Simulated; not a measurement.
Entries from a set of simulations; values are calculated unless marked as measured.

```json
{"subject": "A hypothetical structure for TiClF", "lattice_ang": [[3.2066, -0.0, 0.0], [-0.0, 3.2066, 0.0], [0.0, 0.0, 8.4431]], "atoms": [["Ti", 0.5, 1.0, 0.8238], ["Ti", 0.0, 0.5, 0.1762], ["Cl", 0.5, 0.0, 0.3202], ["Cl", 0.0, 0.5, 0.6798], ["F", 0.5, 0.5, 1.0], ["F", 1.0, 1.0, 1.0]], "method": "DFT, PBEsol, plane-wave PAW, files of the set soft_1, scalar-relativistic, no spin, cell and ions relaxed at zero pressure; PAW set soft_1 (and 1 further level or step)", "program": "unnamed code", "settings_of_one_run": "cutoff 420 eV, 7×7×4 k-mesh, Fermi-Dirac occupations, smearing width 0.05 eV, PAW set soft 1", "cost": "2 runs, 33 s in all on 4 threads of Arm Neoverse V1, shared host (the runs of this entry)", "notes": "This run has no spin polarisation, although Ti can carry a moment. Bands cross the Fermi level, so it is a metal or semimetal at this level. The runs have no spin, and magnetism wasn’t tested.", "results": {"space_group_relaxed": "P4/nmm", "conventional_cell": "a = 3.207, b = 3.207, c = 8.443 Å; α = 90.0°, β = 90.0°, γ = 90.0°", "volume_per_atom": "14.47 Å³ (guess 14.80)"}}
```

[Logs are printed without paths, hosts, clocks, repeated set-up lines and the standing remarks that a program may print on its own settings, such as how far it seeks lower states.]

[Hosts, paths, dates, database ids (printed as entryN), source tags and the programs' standing remarks are cut or masked in the printed files.]
